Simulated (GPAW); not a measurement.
# C/Ir(111) in an electric field

Wanted: the out-of-plane polarisability of C/Ir(111).

Program: GPAW 26.7.0. Level of theory: GPAW, PAW setups; slab in vacuum, relaxation, in the first sound run; inputs show where later runs differ. Results are calculated unless marked as measured.

## 1. Starting point

The cell holds 5 atoms: 4 Ir and 1 C. Its edges and angles: a = 2.715 Å, b = 2.715 Å, c = 24.344 Å, α = 90.0°, β = 90.0°, γ = 60.0°. Vacuum lies along c.

## 2. Relaxation

Forces are removed first; all later runs use this geometry. The lowest 2 atoms are held at bulk positions and keep their forces.

Contents of run.py:

```python
import json
import numpy as np
from ase import Atoms
from ase.constraints import FixAtoms
from ase.optimize import BFGS
from gpaw import GPAW, PW

slab = Atoms(
    ['Ir', 'Ir', 'Ir', 'Ir', 'C'],
    positions=[
        [0.00000, 0.00000, 8.00000],
        [1.35765, 0.78384, 10.21703],
        [2.71529, 1.56767, 12.43405],
        [0.00000, 0.00000, 14.65108],
        [1.35765, 0.00000, 16.34391]],
    cell=[[2.71529, 0.0, 0.0], [1.35765, 2.35151, 0.0], [0.0, 0.0, 24.34391]],
    pbc=[True, True, False])

slab.calc = GPAW(mode=PW(500), xc='PBE', kpts={'size': (13, 13, 1), 'gamma': True},
                 occupations={'name': 'fermi-dirac', 'width': 0.1}, nbands='160%',
                 convergence={'density': 1e-05}, maxiter=200,
                 poissonsolver={'dipolelayer': 'xy'},
                 symmetry={'tolerance': 1e-3, 'extra_ids': [1, 1, 0, 0, 0]}, txt='slab.txt')
result = {}
slab.set_constraint(FixAtoms([0, 1]))
path = []
opt = BFGS(slab, maxstep=0.2)
opt.attach(lambda: path.append((slab.get_potential_energy(), slab.positions.tolist(), slab.get_forces().tolist())))
result['relaxed'] = bool(opt.run(fmax=0.03, steps=40))
result['path'] = path
energy = slab.get_potential_energy()
fermi = slab.calc.get_fermi_level()
v = slab.calc.get_electrostatic_potential().mean((0, 1)) - fermi
n = slab.calc.get_pseudo_density().mean((0, 1))
L = slab.cell[2, 2]
z = np.arange(len(v)) * L / len(v)
low, high = slab.positions[:, 2].min(), slab.positions[:, 2].max()
below, above = np.interp([low - 5.8, high + 5.8], z, v)
slopes = [np.interp(x, z, np.gradient(v, z)) for x in (low - 5.8, high + 5.8)]
eps = np.array([[slab.calc.get_eigenvalues(k, s) for k in range(len(slab.calc.get_ibz_k_points()))]
                for s in range(slab.calc.get_number_of_spins())]) - fermi
top, bottom = eps[eps < 0].max(), eps[eps > 0].min()
dipole = slab.get_dipole_moment()[2]
print(f'energy {energy:.4f} eV, Fermi level {fermi:.4f} eV, dipole {dipole:.5f} e A')
print(f'potential 5.8 A off the faces, from the Fermi level: lower {below:.4f} eV, upper {above:.4f} eV')
print(f'slope of the potential there: lower {slopes[0]:.5f}, upper {slopes[1]:.5f} eV/A')
print(f'nearest levels on the mesh: {top:.4f} and {bottom:.4f} eV')
print('magnetic moment', round(slab.get_magnetic_moment(), 3))
result.update(energy=energy, fermi=fermi, dipole=dipole, below=below, above=above, slopes=slopes, edges=[top, bottom],
              z=z.tolist(), v=v.tolist(), n=n.tolist(), positions=slab.positions.tolist(),
              forces=slab.get_forces(apply_constraint=False).tolist(), moments=slab.get_magnetic_moments().tolist())
json.dump(result, open('result.json', 'w'))
```

Started as:

```sh
$ OMP_NUM_THREADS=1 OPENBLAS_NUM_THREADS=1 python run.py
```

The program printed:

```text
Step          Energy          fmax
BFGS:    0      -41.662452        3.181874
BFGS:    1      -41.857348        2.411351
BFGS:    2      -42.046901        0.895362
BFGS:    3      -42.076093        0.238473
BFGS:    4      -42.077464        0.232860
BFGS:    5      -42.089613        0.470576
BFGS:    6      -42.177532        1.471374
BFGS:    7      -42.366907        1.472631
BFGS:    8      -42.199672        2.728092
BFGS:    9      -42.435117        1.110910
BFGS:   10      -42.469184        0.889700
BFGS:   11      -42.548829        0.631844
BFGS:   12      -42.555096        0.441892
BFGS:   13      -42.561482        0.230792
BFGS:   14      -42.562668        0.256835
BFGS:   15      -42.570092        0.321813
[...]
BFGS:   24      -42.607469        0.300503
BFGS:   25      -42.610985        0.233056
BFGS:   26      -42.613588        0.246697
BFGS:   27      -42.618087        0.346970
BFGS:   28      -42.624939        0.399797
BFGS:   29      -42.632130        0.317076
BFGS:   30      -42.636787        0.163867
BFGS:   31      -42.638194        0.023116
energy -42.5488 eV, Fermi level 2.3667 eV, dipole -0.03301 e A
potential 5.8 A off the faces, from the Fermi level: lower 5.4233 eV, upper 6.3642 eV
slope of the potential there: lower -0.00017, upper -0.00004 eV/A
nearest levels on the mesh: -0.0109 and 0.0738 eV
magnetic moment 0.0
```

Run time: 3.3 h. Hardware: 1 thread of Arm Neoverse V1, shared host; peak memory 0.38 GiB.

Step by step (22 of 32):

```csv
step,energy less that of the first step (eV),largest force (eV/Å)
1,0.0000,3.1819
2,-0.1961,2.4114
4,-0.4144,0.2385
5,-0.4156,0.2329
7,-0.5110,1.4714
8,-0.7013,1.4726
10,-0.7704,1.1109
11,-0.8048,0.8897
13,-0.8929,0.4419
14,-0.8985,0.2308
16,-0.9066,0.3218
17,-0.9121,0.2968
19,-0.9188,0.1066
20,-0.9197,0.1234
22,-0.9242,0.2318
23,-0.9302,0.3321
25,-0.9433,0.3005
26,-0.9461,0.2331
28,-0.9517,0.3470
29,-0.9573,0.3998
31,-0.9678,0.1639
32,-0.9694,0.0231
```

The atoms that moved most (Å):

```csv
atom,dx,dy,dz,length
C5,0.000,-0.776,-0.271,0.822
Ir4,0.000,0.007,0.157,0.157
Ir3,0.000,0.001,-0.019,0.019
```

The relaxed structure:

```cif
data_structure
_symmetry_space_group_name_H-M 'P 1'
_symmetry_Int_Tables_number 1
_cell_length_a 2.7153
_cell_length_b 2.7153
_cell_length_c 24.3439
_cell_angle_alpha 90.000
_cell_angle_beta 90.000
_cell_angle_gamma 60.000
_cell_volume 155.44
loop_
_atom_site_label
_atom_site_type_symbol
_atom_site_fract_x
_atom_site_fract_y
_atom_site_fract_z
_atom_site_occupancy
Ir1 Ir 0.00000 0.00000 0.32862 1
Ir2 Ir 0.33333 0.33333 0.41970 1
Ir3 Ir 0.66637 0.66726 0.50998 1
Ir4 Ir 0.99841 0.00318 0.60828 1
C5 C 0.66494 0.67012 0.66025 1
```

This step gave:

- dipole along the normal: -0.03301 e·Å
- levels nearest the Fermi level on the mesh: -0.01094, 0.07377 eV from the Fermi level
- upper work function: 6.364 eV
- lower work function: 5.423 eV

The electrostatic potential energy of an electron (without an applied field's), less the Fermi level, planar mean oscillates, so the rows of the table below give means over windows of 2.22 Å about each position, cut where the curve ends. Its maxima inside the range that stand out by 2 % of the span (Å: eV): 9.1: -1.79, 11.3: -2.21, 13.6: -0.783, 15.6: -10.3. Its minima: 8.0: -30.9, 10.2: -31.4, 12.5: -31.1, 14.8: -32.3, 16.0: -14.5.

Electrostatic potential energy of an electron (without an applied field's), less the Fermi level, planar mean against z; means over each step:

```csv
z (Å),"electrostatic potential energy of an electron (without an applied field's), less the Fermi level, planar mean (eV)"
1.11,5.46
3.33,5.42
5.55,5.07
7.77,-13.6
9.99,-14.9
12.21,-14.8
14.43,-15.3
16.65,-2.13
18.87,6.34
21.09,6.36
23.31,6.34
```

The pseudo valence density, planar mean oscillates, so the rows of the table below give means over windows of 2.32 Å about each position, cut where the curve ends. Its maxima inside the range that stand out by 2 % of the span (Å: e/Å³): 7.9: 2.22, 10.2: 2.29, 12.4: 2.26, 14.9: 2.25. Its minima: 9.1: 0.383, 11.4: 0.399, 13.5: 0.307.

Table of pseudo valence density, planar mean by z; means over each step:

```csv
z (Å),"pseudo valence density, planar mean (e/Å³)"
3.48,5.7e-5
5.80,0.0329
8.12,1.01
10.44,1.03
12.76,1.01
15.08,1.12
17.40,0.114
19.72,8.6e-5
```

The relaxation lowered the energy of the cell by 0.969 eV (energies extrapolated to zero smearing; the optimiser's log prints free energies). The largest force left on a free atom is 0.023 eV/Å.

## 3. Plane waves, PBE

The work function is the vacuum plateau of the electrostatic potential less the Fermi level; a dipole layer lets the two faces have plateaus of their own.

This step: GPAW, PAW setups; slab in vacuum (GPAW 26.7.0).

Changes to run.py since step 2:

```diff
@@ -3,4 +3,2 @@
 from ase import Atoms
-from ase.constraints import FixAtoms
-from ase.optimize import BFGS
 from gpaw import GPAW, PW
@@ -12,5 +10,5 @@
         [1.35765, 0.78384, 10.21703],
-        [2.71529, 1.56767, 12.43405],
-        [0.00000, 0.00000, 14.65108],
-        [1.35765, 0.00000, 16.34391]],
+        [2.71529, 1.56908, 12.41492],
+        [0.00000, 0.00748, 14.80791],
+        [1.35765, -0.77571, 16.07303]],
     cell=[[2.71529, 0.0, 0.0], [1.35765, 2.35151, 0.0], [0.0, 0.0, 24.34391]],
@@ -22,10 +20,4 @@
                  poissonsolver={'dipolelayer': 'xy'},
-                 symmetry={'tolerance': 1e-3, 'extra_ids': [1, 1, 0, 0, 0]}, txt='slab.txt')
+                 symmetry={'tolerance': 1e-3}, txt='slab.txt')
 result = {}
-slab.set_constraint(FixAtoms([0, 1]))
-path = []
-opt = BFGS(slab, maxstep=0.2)
-opt.attach(lambda: path.append((slab.get_potential_energy(), slab.positions.tolist(), slab.get_forces().tolist())))
-result['relaxed'] = bool(opt.run(fmax=0.03, steps=40))
-result['path'] = path
 energy = slab.get_potential_energy()
```

The program printed:

```text
energy -42.5488 eV, Fermi level 2.3667 eV, dipole -0.03302 e A
potential 5.8 A off the faces, from the Fermi level: lower 5.4234 eV, upper 6.3640 eV
slope of the potential there: lower -0.00016, upper -0.00004 eV/A
nearest levels on the mesh: -0.0109 and 0.0738 eV
magnetic moment 0.0
```

Elapsed: 6 min, on 1 thread; peak memory 0.38 GiB.

Numbers from this step:

```yaml
dipole_along_the_normal: -0.03302 e·Å
levels_nearest_the_fermi_level_on_the_mesh: -0.01089, 0.07378 eV from the Fermi level
```

The electrostatic potential energy of an electron (without an applied field's), less the Fermi level, planar mean oscillates, so the rows of the table below give means over windows of 2.22 Å about each position, cut where the curve ends. Its maxima inside the range that stand out by 2 % of the span (Å: eV): 9.1: -1.79, 11.3: -2.21, 13.6: -0.783, 15.6: -10.3. Its minima: 8.0: -30.9, 10.2: -31.4, 12.5: -31.1, 14.8: -32.3, 16.0: -14.5.

The electrostatic potential energy of an electron (without an applied field's), less the Fermi level, planar mean by z; means over each step:

```csv
z (Å),"electrostatic potential energy of an electron (without an applied field's), less the Fermi level, planar mean (eV)"
1.11,5.46
3.33,5.42
5.55,5.07
7.77,-13.6
9.99,-14.9
12.21,-14.8
14.43,-15.3
16.65,-2.13
18.87,6.34
21.09,6.36
23.31,6.34
```

The pseudo valence density, planar mean oscillates, so the rows of the table below give means over windows of 2.32 Å about each position, cut where the curve ends. Its maxima inside the range that stand out by 2 % of the span (Å: e/Å³): 7.9: 2.22, 10.2: 2.29, 12.4: 2.26, 14.9: 2.25. Its minima: 9.1: 0.383, 11.4: 0.399, 13.5: 0.307.

Pseudo valence density, planar mean against z; means over each step:

z (Å), pseudo valence density, planar mean (e/Å³) and a bar:
```
     3.48       0.00 
     5.80       0.03 #
     8.12       1.01 ###########################
    10.44       1.03 ############################
    12.76       1.01 ###########################
    15.08       1.12 ##############################
    17.40       0.11 ###
    19.72       0.00
```

Force by atom:

```csv
atom,x (eV/Å),y (eV/Å),z (eV/Å),size
Ir1,0.000,0.001,0.203,0.203
Ir2,0.000,0.005,-0.199,0.199
Ir3,0.000,-0.002,0.001,0.002
Ir4,0.000,-0.001,0.016,0.017
C5,0.000,-0.003,-0.025,0.025
```

The potential is flat to 1.6e-4 eV/Å where it is read, so the vacuum is wide enough.

## 4. Field on

A uniform field along the normal polarises the slab; the atoms stay fixed, so this is the electronic response alone.

Changes to run.py since step 3:

```diff
@@ -4,2 +4,3 @@
 from gpaw import GPAW, PW
+from gpaw.external import ConstantElectricField
 
@@ -20,2 +21,3 @@
                  poissonsolver={'dipolelayer': 'xy'},
+                 external=ConstantElectricField(-0.2, [0, 0, 1]),
                  symmetry={'tolerance': 1e-3}, txt='slab.txt')
```

The program printed:

```text

```

Elapsed: 7.2 min, on 1 thread; peak memory 0.55 GiB.

The run was cut off at its time limit.

## 5. Field on

Changes to run.py since step 4:

```diff
@@ -21,3 +21,3 @@
                  poissonsolver={'dipolelayer': 'xy'},
-                 external=ConstantElectricField(-0.2, [0, 0, 1]),
+                 external=ConstantElectricField(-0.1, [0, 0, 1]),
                  symmetry={'tolerance': 1e-3}, txt='slab.txt')
```

The program printed:

```text

```

Wall time 5.7 min (1 thread); peak memory 0.56 GiB.

The run was cut off at its time limit.

## 6. Field on

Changes to run.py since step 5:

```diff
@@ -21,3 +21,3 @@
                  poissonsolver={'dipolelayer': 'xy'},
-                 external=ConstantElectricField(-0.1, [0, 0, 1]),
+                 external=ConstantElectricField(-0.05, [0, 0, 1]),
                  symmetry={'tolerance': 1e-3}, txt='slab.txt')
```

The program printed:

```text

```

It took 4.5 min on 1 thread; peak memory 0.56 GiB.

The run was cut off at its time limit.

## 7. In a field

Changes to run.py since step 6:

```diff
@@ -21,3 +21,3 @@
                  poissonsolver={'dipolelayer': 'xy'},
-                 external=ConstantElectricField(-0.05, [0, 0, 1]),
+                 external=ConstantElectricField(0.05, [0, 0, 1]),
                  symmetry={'tolerance': 1e-3}, txt='slab.txt')
```

The program printed:

```text

```

It took 20 s on 1 thread; peak memory 0.54 GiB.

The run was cut off at its time limit.

## 8. In a field

Changes to run.py since step 7:

```diff
@@ -21,3 +21,3 @@
                  poissonsolver={'dipolelayer': 'xy'},
-                 external=ConstantElectricField(0.05, [0, 0, 1]),
+                 external=ConstantElectricField(0.1, [0, 0, 1]),
                  symmetry={'tolerance': 1e-3}, txt='slab.txt')
```

The program printed:

```text

```

Elapsed: 20 s, on 1 thread; peak memory 0.54 GiB.

The run was cut off at its time limit.

## 9. In a field

Changes to run.py since step 8:

```diff
@@ -21,3 +21,3 @@
                  poissonsolver={'dipolelayer': 'xy'},
-                 external=ConstantElectricField(0.1, [0, 0, 1]),
+                 external=ConstantElectricField(0.2, [0, 0, 1]),
                  symmetry={'tolerance': 1e-3}, txt='slab.txt')
```

The program printed:

```text

```

It took 20 s on 1 thread; peak memory 0.54 GiB.

The run was cut off at its time limit.

## 10. In a field

Changes to run.py since step 9:

```diff
@@ -21,3 +21,3 @@
                  poissonsolver={'dipolelayer': 'xy'},
-                 external=ConstantElectricField(0.2, [0, 0, 1]),
+                 external=ConstantElectricField(0.3, [0, 0, 1]),
                  symmetry={'tolerance': 1e-3}, txt='slab.txt')
```

The program printed:

```text

```

The job ended after 20 s (1 thread; peak memory 0.54 GiB).

The run was cut off at its time limit.

## 11. A changed run

One more run, with changed settings.

Changes to run.py since step 10:

```diff
@@ -4,3 +4,2 @@
 from gpaw import GPAW, PW
-from gpaw.external import ConstantElectricField
 
@@ -18,6 +17,5 @@
 slab.calc = GPAW(mode=PW(500), xc='PBE', kpts={'size': (13, 13, 1), 'gamma': True},
-                 occupations={'name': 'fermi-dirac', 'width': 0.1}, nbands='160%',
-                 convergence={'density': 1e-05}, maxiter=200,
+                 occupations={'name': 'fermi-dirac', 'width': 1.0}, nbands='160%',
+                 convergence={'density': 1e-05}, maxiter=100,
                  poissonsolver={'dipolelayer': 'xy'},
-                 external=ConstantElectricField(0.3, [0, 0, 1]),
                  symmetry={'tolerance': 1e-3}, txt='slab.txt')
```

The program printed:

```text

```

Elapsed: 20 s, on 1 thread; peak memory 0.37 GiB.

The run was cut off at its time limit.

The fault put into the input: a smearing of electronvolts (width = 1.0).

## 12. Results

* work function, upper and lower face: 6.364 and 5.423 eV
* dipole along the normal: -0.0330 e Å

What this shows: With plane waves and PBE the work function is 6.36 eV on the upper face and 5.42 eV on the lower. The two faces differ by 0.94 eV, the step that the slab's dipole makes (e p/(ε0 A) gives 0.94 eV), so the dipole layer is needed. The cell of 6.39 Å² holds one C, started on one chosen site; other sites and coverages weren't tried. The in-plane lattice was kept as typed, which isn't the functional's own and leaves some strain; spin-orbit coupling and temperature are left out.

[Logs are printed without paths, hosts, clocks, repeated set-up lines and the standing remarks that a program may print on its own settings, such as how far it seeks lower states.]

[Hosts, paths, dates, database ids (printed as entryN), source tags and the programs' standing remarks are cut or masked in the printed files.]
